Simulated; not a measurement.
# The potential step between two gates: H-GeGe-H chair bilayer, AA

Two oppositely charged gates put a neutral stack in a displacement field D. The voltage between them is D/ε₀ times an electrical distance, shorter than the real one because the stack screens.

How it was computed: unnamed code, plane waves with PAW datasets (the program's set soft_2), PBE-D3(BJ); isolated slab, charged sheets 5 Å from the outer atoms behind model barriers, atoms held. Voltages count from the uncharged case.

| run | D/ε₀ (V/nm) | step in an electron's potential, upper less lower gate (eV) |
| --- | --- | --- |
| run 1 | −1.810 | −2.033 |
| run 2 | 0.000 | 0.000 |
| run 3 | 0.905 | 1.017 |
| run 4 | 1.810 | 2.033 |
| run 5 | 2.714 | 3.049 |
| run 6 | 3.619 | ? |

Q: Estimate the withheld value from the rows shown.

A least-squares line through the 5 rows shown has slope 1.1233 and intercept 0.0002; no row lies more than 0.001 eV off it. The size of the slope, 1.123 nm, is the electrical distance; the sheets are 1.869 nm apart, and screening reaches beyond the outer atoms. At 3.619 it gives 1.1233 × 3.619 + 0.0002 = 4.065 eV, beyond the rows fitted. Rounding and scatter of the rows alone allow about ±0.001 eV there.

The run itself gives 4.064 eV: a miss of −0.001 eV, or 0.0 % of the value. Screening stays linear to within 1 % over this range.

**Limits.** The gates are model sheets, not atoms.

Measured cost of this study's runs, whether or not they are used above (PBE-D3(BJ), GeH, 8 atoms, cutoff 420 eV), all on 4 threads of Intel Xeon Platinum 8488C (Sapphire Rapids), shared host:

| run | k-mesh | runs | wall time |
| --- | --- | --- | --- |
| cell relaxation | 12×12×1 | 1 | 80 s |
| SCF, bands and DOS | 24×24×1 | 3 | 50 to 64 s each |
| SCF and bands | 24×24×1 | 3 | 53 to 57 s each |
